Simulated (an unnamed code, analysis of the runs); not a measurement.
# Scatterers in a linear Cu chain, part 4 of 5

Which defect blocks the current most, and in which spin?

unnamed code; DFT PBE, plane waves, PAW; relaxation of a chain's period (the session's first sound run).

So far, conductance of the junction (G₀): step 5 (the open system, 15 atoms) 0.633.

## Step 7: Transmission between the leads, 13 atoms

This step: DFT PBE, plane waves, PAW; transmission of a junction in a chain (unnamed code).

System of this step: linear Cu chain, one atom moved sideways, not relaxed. The cell holds 13 atoms: 13 Cu. Its edges and angles: a = 7.500 Å, b = 7.500 Å, c = 29.933 Å, α = 90.0°, β = 90.0°, γ = 90.0°. Regions: held atoms, 8 atoms (8 Cu); free atoms, 5 atoms (5 Cu). Vacuum lies along a and b. The structure's axis is c.

The transmission is computed for this geometry in the same way.

Input file input.yaml:

```yaml
crystal:
  lattice:
    - [7.5, 0.0, 0.0]
    - [0.0, 7.5, 0.0]
    - [0.0, 0.0, 29.9329504673]
  atoms:
    - { symbol: Cu, position: [0.5, 0.5, 0.0] }
    - { symbol: Cu, position: [0.5, 0.5, 0.076923077] }
    - { symbol: Cu, position: [0.5, 0.5, 0.153846154] }
    - { symbol: Cu, position: [0.5, 0.5, 0.230769231] }
    - { symbol: Cu, position: [0.5, 0.5, 0.307692308] }
    - { symbol: Cu, position: [0.5, 0.5, 0.384615385] }
    - { symbol: Cu, position: [0.553333333, 0.5, 0.461538462] }
    - { symbol: Cu, position: [0.5, 0.5, 0.538461538] }
    - { symbol: Cu, position: [0.5, 0.5, 0.615384615] }
    - { symbol: Cu, position: [0.5, 0.5, 0.692307692] }
    - { symbol: Cu, position: [0.5, 0.5, 0.769230769] }
    - { symbol: Cu, position: [0.5, 0.5, 0.846153846] }
    - { symbol: Cu, position: [0.5, 0.5, 0.923076923] }
kpoints:
  mp_grid: { grid: [1, 1, 5] }
scf:
  occupations: { method: fermi_dirac, width: 0.05 }
hamiltonian:
  xc: pbe
output:
  transmission:
    e_range: [-2, 2]
    de: 0.035
    kmesh: [1, 1]
    reduced_basis: true
    leads: [[12, 0]]
  dos: { projected: true, e_range: [-4, 3] }
  write_potential: true
  write_density: true
  volumetric_format: npy
```

Command:

```bash
> dft run input.yaml --threads 4 --pin off --max-ram 8192MiB --backend cpu --events-out ev --progress --plain --runs-dir out
```

Numbers of over 12 decimals in the logs are rounded to 6 here.

What it wrote:

```text
[...]
Crystal: 13 atoms, lattice volume = 1683.728 Å³
Basis set: ecut = 420 eV, 32909 PW (Γ)
Bands: 149, of which v1, the nominal top of the filled ones, is band 124 counted from 1 (123 counted from 0)
Symmetry: 4 space group operations
[...]
k-points: 3 of 5
[...]
SCF iter   1: F=—  HF=-86101.469306 eV  |F-HF|=—  |Δ(HF+E_count)|=         —  Δρ=1.86e-3  dr2=6.52e-2  ethr=1.77e-3  ⟨swp⟩=7.7  Hψ=1851  notcnv=0  defer=16
[...]
SCF iter  14: F=-86101.511339 eV  HF=-86101.511339 eV  |F-HF|=9.95e-8  |Δ(HF+E_count)|=   7.66e-8  Δρ=1.59e-6  dr2=5.23e-8  ethr=4.05e-11  ⟨swp⟩=10.0  Hψ=1864  notcnv=0
SCF 1 converged in 14 iterations: F = -86101.511339 eV  dr2 = 5.23e-8
[...]
transmission: 37 of 222 steps passed
transmission: 74 of 222 steps passed
[...]
transmission: 222 of 222 steps passed
[...]
SCF converged after 14 iterations
Free energy (F): -86101.511339 eV
[...]
Internal energy: -86101.323186 eV  (E = F + TS)
E sigma→0 (E₀):  -86101.417262 eV
Entropy (-TS):   -0.188153 eV (-14.473 meV/atom)
Fermi energy:    -3.275121 eV
[...]
--- Band table (eV) ---
  k-point 0: bands = [... 120 lower, -3.4307, -3.4284, -3.3672, -3.3557, -2.7419, -2.7208, -1.2646, -1.2255, ... 21 higher]
  k-point 1: bands = [... 120 lower, -3.4453, -3.4124, -3.3706, -3.3616, -2.9607, -2.4747, -1.5757, -0.9064, ... 21 higher]
  k-point 2: bands = [... 120 lower, -3.4076, -3.3787, -3.3776, -3.3289, -3.1600, -2.1947, -1.8924, -0.5683, ... 21 higher]
--- Transmission ---
  basis      : 497 plane waves across, 37 finite elements along
  points     : 1, standing for a mesh of 1 x 1
[...]
filled         : 44.4 meV over the level at which it is neutral
    channels       : 1.000000e0 a spin
[...]
junction   : crystal 0 to crystal 0, -0.45 to 27.18 Å
    transmission   : 9.976948e-1 a spin
[...]
conductance    : 1.4526e14 S/m² at 300 K (1.4578e14 on every other energy)
[...]
resistance     : 2.4302e-4 Ω µm² beyond half of each lead's own
```

Run time: 80 s. Hardware: 4 threads of Arm Neoverse V1, shared host; peak memory 3.2 GiB.

This step gave:

| Property | Result |
| --- | --- |
| energy at zero smearing | -86101.4173 eV |
| transmission at the energy nearest the Fermi level, one spin | 0.9977 |
| step of the lead's Hamiltonian | 0.2 meV |
| conductance of the junction | 1.055 G₀ |

The transmission, one spin by energy, zero at the Fermi level:

```
energy (eV)  transmission, one spin
      -2.00                   0.994
      -1.90                   0.995
      -1.79                   0.995
      -1.69                    1.22
      -1.58                    2.04
      -1.48                    2.56
      -1.37                    2.83
      -1.23                    2.95
      -1.12                    2.97
      -1.02                    3.54
      -0.92                    3.89
      -0.81                    5.02
      -0.70                    5.95
      -0.67                    5.96
      -0.60                    5.60
      -0.49                    5.21
      -0.39                    3.80
      -0.28                    3.84
      -0.18                    3.80
      -0.07                   0.993
      -0.01                   0.998
       0.07                   0.998
       0.17                   0.998
       0.28                   0.998
       0.38                   0.997
       0.48                   0.997
       0.59                   0.997
       0.69                   0.997
       0.80                   0.997
       0.91                   0.996
       1.01                   0.996
       1.11                   0.996
       1.22                   0.996
       1.36                   0.996
       1.47                   0.996
       1.57                   0.996
       1.68                   0.995
       1.78                   0.995
       1.89                   0.995
       1.99                   0.995
```

Table of open channels of the lead, one spin by energy, zero at the Fermi level:

```
energy (eV)  open channels of the lead, one spin
      -2.00                                    1
      -1.90                                    1
      -1.79                                    1
      -1.69                                    3
      -1.58                                    3
      -1.48                                    3
      -1.37                                    3
      -1.23                                    3
      -1.12                                    3
      -1.02                                    4
      -0.92                                    4
      -0.81                                    6
      -0.70                                    6
      -0.60                                    6
      -0.49                                    6
      -0.39                                    4
      -0.28                                    4
      -0.18                                    4
      -0.07                                    1
      -0.01                                    1
       0.07                                    1
       0.17                                    1
       0.28                                    1
       0.38                                    1
       0.48                                    1
       0.59                                    1
       0.69                                    1
       0.80                                    1
       0.91                                    1
       1.01                                    1
       1.11                                    1
       1.22                                    1
       1.36                                    1
       1.47                                    1
       1.57                                    1
       1.68                                    1
       1.78                                    1
       1.89                                    1
       1.99                                    1
```

Projected DOS an atom over height of the atomic layer and energy from the Fermi level. Layers: Cu Cu Cu Cu Cu Cu Cu Cu Cu Cu Cu Cu Cu (hydrogen named only where alone); broadened by a Gaussian of 0.15 eV, since few k-points sample the long cell.

Ten even steps from '_' (0.0 states/eV) to '@' (10.7 states/eV), each cell a mean:
```
__________________________
__________________________
__________________________
__________________________
__________________________
..........______..........
--------------------------
**********##**##**********
@@@@@@@@@@@@@@@@@@@@@@@@@@
##########**##**##########
--------------------------
::::::::::------::::::::::
----::----::::::----::----
..........______..........
__________________________
__________________________
__________________________
__________________________
__________________________
__________________________
__________________________
__________________________
```
Columns: height of the atomic layer (Å) from 1.2e-9 to 27.6; rows upwards: energy from the Fermi level (eV) from -3.98 to 1.47.

The conductance is 1.05 G₀, with 1 channel a spin open in the lead. The lead's Hamiltonian steps by 0.2 meV, which the program lets pass, though it counts in the error estimate. The largest term of the program's error estimate is 20 %.

## Step 8: Conductance and thermopower from T(E), 13 atoms

This step: Landauer integrals over the computed T(E), interpolated linearly between its energies (analysis of the runs above).

This step gave:

- conductance at 300 K, interpolated from T(E): 1.043 G₀
- thermopower at 300 K: 18.02 μV/K
- Lorenz number over L0: 1.266

T(E) held rigid; rough near sharp steps of T(E). Table of conductance at 300 K by shift of the leads' level:

```
shift of the leads' level (eV)  conductance at 300 K (G₀)
                         -1.65                       1.54
                         -1.55                       2.19
                         -1.40                       2.75
                         -1.30                       2.90
                         -1.20                       2.96
                         -1.10                       3.06
                         -0.95                       3.80
                         -0.85                       4.38
                         -0.75                       5.67
                         -0.65                       5.82
                         -0.50                       4.82
                         -0.40                       3.83
                         -0.30                       3.83
                         -0.15                       3.09
                         -0.05                       1.27
                          0.05                       1.00
                          0.15                      0.998
                          0.30                      0.998
                          0.40                      0.997
                          0.50                      0.997
                          0.65                      0.997
                          0.75                      0.997
                          0.85                      0.997
                          0.95                      0.996
                          1.10                      0.996
                          1.20                      0.996
                          1.30                      0.996
                          1.40                      0.996
                          1.55                      0.996
                          1.65                      0.996
```

T(E) held rigid; rough near sharp steps of T(E). The thermopower at 300 K by shift of the leads' level:

shift of the leads' level (eV), thermopower at 300 K (μV/K) and a bar from the least value:
```
    -1.65      -32.5 
    -1.55      -18.1 #####
    -1.40       -6.1 #########
    -1.30       -2.4 ##########
    -1.20       -1.1 ###########
    -1.10       -7.0 #########
    -0.95       -7.6 #########
    -0.85      -18.7 #####
    -0.75       -9.7 ########
    -0.65        3.2 ############
    -0.50       20.1 ##################
    -0.40        4.4 #############
    -0.30        0.5 ###########
    -0.15       38.2 ########################
    -0.05       55.1 ##############################
     0.05        3.9 ############
     0.15        0.1 ###########
     0.30        0.0 ###########
     0.40        0.0 ###########
     0.50        0.0 ###########
     0.65        0.0 ###########
     0.75        0.0 ###########
     0.85        0.0 ###########
     0.95        0.0 ###########
     1.10        0.0 ###########
     1.20        0.0 ###########
     1.30        0.0 ###########
     1.40        0.0 ###########
     1.55        0.0 ###########
     1.65        0.0 ###########
```

The two levels move by half the bias each and T(E) is held rigid. Current from the zero-bias T(E) against bias:

```
bias (V)  current from the zero-bias T(E) (μA)
   0.000                                     0
   0.100                                  8.31
   0.200                                  18.4
   0.300                                  32.3
   0.400                                  49.5
   0.500                                  67.9
   0.600                                  86.5
   0.700                                   105
   0.800                                   124
   0.900                                   143
   1.000                                   164
   1.100                                   188
   1.200                                   213
   1.300                                   239
   1.400                                   266
   1.500                                   292
   1.600                                   317
   1.700                                   339
   1.800                                   359
   1.900                                   378
   2.000                                   396
```

The thermopower is 18.0 μV/K. The Lorenz ratio is 1.27, where the Wiedemann-Franz law gives 1. Moving the level by up to 0.1 eV either way gives 0.71 to 68 μV/K.

## Step 9: Relaxation of the scattering region, 13 atoms

This step: DFT PBE, plane waves, PAW; relaxation of a junction in a chain, ends held (unnamed code).

System of this step: linear Cu chain, two Cu replaced by Li, 3 periods apart. The cell holds 13 atoms: 11 Cu and 2 Li. Its edges and angles: a = 7.500 Å, b = 7.500 Å, c = 29.789 Å, α = 90.0°, β = 90.0°, γ = 90.0°. Regions: held atoms, 8 atoms (8 Cu); free atoms, 5 atoms (3 Cu and 2 Li). Vacuum lies along a and b. The structure's axis is c.

5 atoms at the defect are free to relax, while 8 stay where the perfect chain has them, so that the ends still repeat as a lead.

Input file input.yaml:

```yaml
crystal:
  lattice:
    - [7.5, 0.0, 0.0]
    - [0.0, 7.5, 0.0]
    - [0.0, 0.0, 29.7889504673]
  atoms:
    - { symbol: Cu, position: [0.5, 0.5, 0.0] }
    - { symbol: Cu, position: [0.5, 0.5, 0.077294924] }
    - { symbol: Cu, position: [0.5, 0.5, 0.154589847] }
    - { symbol: Cu, position: [0.5, 0.5, 0.231884771] }
    - { symbol: Cu, position: [0.5, 0.5, 0.309179695] }
    - { symbol: Li, position: [0.5, 0.5, 0.385266116] }
    - { symbol: Cu, position: [0.5, 0.5, 0.461352538] }
    - { symbol: Cu, position: [0.5, 0.5, 0.538647462] }
    - { symbol: Li, position: [0.5, 0.5, 0.614733884] }
    - { symbol: Cu, position: [0.5, 0.5, 0.690820305] }
    - { symbol: Cu, position: [0.5, 0.5, 0.768115229] }
    - { symbol: Cu, position: [0.5, 0.5, 0.845410153] }
    - { symbol: Cu, position: [0.5, 0.5, 0.922705076] }
kpoints:
  mp_grid: { grid: [1, 1, 3] }
scf:
  occupations: { method: fermi_dirac, width: 0.05 }
hamiltonian:
  xc: pbe
relax:
  constraints: [{ sites: [0, 1, 2, 3, 9, 10, 11, 12] }]
  f_tol: 0.03
  max_steps: 40
```

What it wrote:

```text
Warning: crystal.symmetry: narrowed to the stabiliser of the relax constraints — unitary ops 16 → 8; lowered at sites 4, 9 (the operations that carried what is held of a site onto what its image site leaves free; the constrained walk keeps no symmetry that its constraints do not admit)
[...]
Crystal: 13 atoms, lattice volume = 1675.628 Å³
Basis set: ecut = 420 eV, 32787 PW (Γ), exchange–correlation on 108×108×400 points (8 copies of the dense FFT grid, shifted against one another)
Bands: 129, of which v1, the nominal top of the filled ones, is band 108 counted from 1 (107 counted from 0)
Symmetry: 8 space group operations
k-points: 2 of 3 (time reversal used)
[...]
SCF iter   1: F=—  HF=-73263.065529 eV  |F-HF|=—  |Δ(HF+E_count)|=         —  Δρ=2.65e-3  dr2=1.21e0  ethr=1.77e-3  ⟨swp⟩=7.0  Hψ=1036  notcnv=0  defer=11
[...]
SCF iter  11: F=-73263.039370 eV  HF=-73263.039383 eV  |F-HF|=1.30e-5  |Δ(HF+E_count)|=   3.78e-5  Δρ=3.55e-5  dr2=2.12e-5  ethr=1.05e-8  ⟨swp⟩=4.0  Hψ=819  notcnv=0
SCF 1 converged in 11 iterations: F = -73263.039370 eV  dr2 = 2.12e-5
[...]
relax step   1: F+E_penalty+E_count = -73263.03937002 eV  Δ(F+E_penalty+E_count) = +0.000e0 eV  max|allowed force component| = 4.875e-1 eV/Å  Δτ_max = 0.0000 Å  (11 SCF iters, dr2 threshold 2.25e-5 eV, accepted)
[...]
SCF iter   8: F=-73263.060080 eV  HF=-73263.060083 eV  |F-HF|=2.50e-6  |Δ(HF+E_count)|=   6.95e-7  Δρ=1.97e-5  dr2=7.09e-6  ethr=6.91e-9  ⟨swp⟩=4.0  Hψ=793  notcnv=0
SCF 2 converged in 8 iterations: F = -73263.060080 eV  dr2 = 7.09e-6
relax step   2: F+E_penalty+E_count = -73263.06008013 eV  Δ(F+E_penalty+E_count) = -2.071e-2 eV  max|allowed force component| = 2.783e-1 eV/Å  Δτ_max = 0.0322 Å  (8 SCF iters, dr2 threshold 1.49e-5 eV, accepted)
SCF iter   1: F=—  HF=-73263.072221 eV  |F-HF|=—  |Δ(HF+E_count)|=         —  Δρ=8.76e-4  dr2=6.39e-2  ethr=2.65e-4  ⟨swp⟩=5.5  Hψ=527  notcnv=0  defer=25
[...]
SCF iter   9: F=-73263.069203 eV  HF=-73263.069202 eV  |F-HF|=1.11e-6  |Δ(HF+E_count)|=   1.32e-7  Δρ=1.15e-5  dr2=4.15e-6  ethr=2.25e-9  ⟨swp⟩=3.0  Hψ=912  notcnv=0
SCF 3 converged in 9 iterations: F = -73263.069203 eV  dr2 = 4.15e-6
relax step   3: F+E_penalty+E_count = -73263.06920279 eV  Δ(F+E_penalty+E_count) = -9.123e-3 eV  max|allowed force component| = 3.334e-2 eV/Å  Δτ_max = 0.0409 Å  (9 SCF iters, dr2 threshold 4.84e-6 eV, accepted)
SCF iter   1: F=—  HF=-73263.069958 eV  |F-HF|=—  |Δ(HF+E_count)|=         —  Δρ=6.78e-5  dr2=3.22e-4  ethr=2.57e-6  ⟨swp⟩=3.0  Hψ=455  notcnv=0  defer=25
[...]
SCF iter   8: F=-73263.069303 eV  HF=-73263.069303 eV  |F-HF|=4.52e-8  |Δ(HF+E_count)|=   4.29e-8  Δρ=1.66e-6  dr2=7.44e-8  ethr=4.65e-11  ⟨swp⟩=4.0  Hψ=795  notcnv=0
SCF 4 converged in 8 iterations: F = -73263.069303 eV  dr2 = 7.44e-8
relax step   4: F+E_penalty+E_count = -73263.06930280 eV  Δ(F+E_penalty+E_count) = -1.000e-4 eV  max|allowed force component| = 4.959e-4 eV/Å  Δτ_max = 0.0040 Å  (8 SCF iters, accepted)
SCF converged after 8 iterations
Free energy (F): -73263.069303 eV
[...]
Internal energy: -73262.930289 eV  (E = F + TS)
E sigma→0 (E₀):  -73262.999796 eV
Entropy (-TS):   -0.139014 eV (-10.693 meV/atom)
Fermi energy:    -3.093903 eV
[...]
--- Forces (eV/Å), atoms counted from 1 ---
  atom   1  Cu     0.00000000     0.00000000    -0.00201499
  atom   2  Cu    -0.00000000     0.00000000    -0.00484624
  atom   3  Cu    -0.00000000     0.00000000    -0.03192547
  atom   4  Cu    -0.00000000     0.00000000    -0.38916690
  atom   5  Cu     0.00000000     0.00000000    -0.00036450
  atom   6  Li     0.00000000     0.00000000     0.00000600
  atom   7  Cu     0.00000000     0.00000000     0.00020756
  atom   8  Cu     0.00000000     0.00000000     0.00049593
  atom   9  Li    -0.00000000     0.00000000     0.00019215
  atom  10  Cu    -0.00000000     0.00000000     0.43123928
  atom  11  Cu    -0.00000000     0.00000000    -0.02518143
  atom  12  Cu     0.00000000     0.00000000     0.01266440
  atom  13  Cu    -0.00000000     0.00000000     0.00876447
  max |Σ_I F_I| component: 7.02e-5 eV/Å
--- Relaxed structure (4 steps of the walk, 4 accepted, 0 SCFs on fresh bases) ---
  F+E_penalty+E_count = -73263.06930280 eV   max|allowed force component| = 4.959e-4 eV/Å
  atoms:
    - { symbol: Cu, position: [0.5, 0.5, 0.0] }
    - { symbol: Cu, position: [0.5, 0.5, 0.077294924] }
    - { symbol: Cu, position: [0.5, 0.5, 0.154589847] }
    - { symbol: Cu, position: [0.5, 0.5, 0.231884771] }
    - { symbol: Cu, position: [0.5, 0.5, 0.306862] }
    - { symbol: Li, position: [0.5, 0.5, 0.383641] }
    - { symbol: Cu, position: [0.5, 0.5, 0.461104] }
    - { symbol: Cu, position: [0.5, 0.5, 0.536636] }
    - { symbol: Li, position: [0.5, 0.5, 0.614149] }
    - { symbol: Cu, position: [0.5, 0.5, 0.690820305] }
    - { symbol: Cu, position: [0.5, 0.5, 0.768115229] }
    - { symbol: Cu, position: [0.5, 0.5, 0.845410153] }
    - { symbol: Cu, position: [0.5, 0.5, 0.922705076] }
```

Elapsed: 51 s, on 4 threads; peak memory 2.1 GiB; 3.3 min of CPU time.

Step by step:

```
step  energy less that of the first step (eV)  largest force component (eV/Å)
   1                                   0.0000                          0.4875
   2                                  -0.0207                          0.2783
   3                                  -0.0298                          0.0333
   4                                  -0.0299                          0.0005
```

The atoms that moved most (Å):

```
atom     dx     dy      dz  length
 Cu5  0.000  0.000  -0.069   0.069
 Cu8  0.000  0.000  -0.060   0.060
 Li6  0.000  0.000  -0.048   0.048
 Li9  0.000  0.000  -0.017   0.017
 Cu7  0.000  0.000  -0.007   0.007
```

This step gave:

* energy at zero smearing: -73262.9998 eV

The largest force component on a free atom ends at 0.000 eV/Å, under the limit of 0.03. The first Li ends nearest to Cu at 2.29 Å and Cu at 2.31 Å.

(Part 4 of 5 ends here.)

[Logs are printed without paths, hosts, clocks, repeated set-up lines and the standing remarks that a program may print on its own settings, such as how far it seeks lower states.]

[Hosts, paths, dates, database ids (printed as entryN), source tags and the programs' standing remarks are cut or masked in the printed files.]
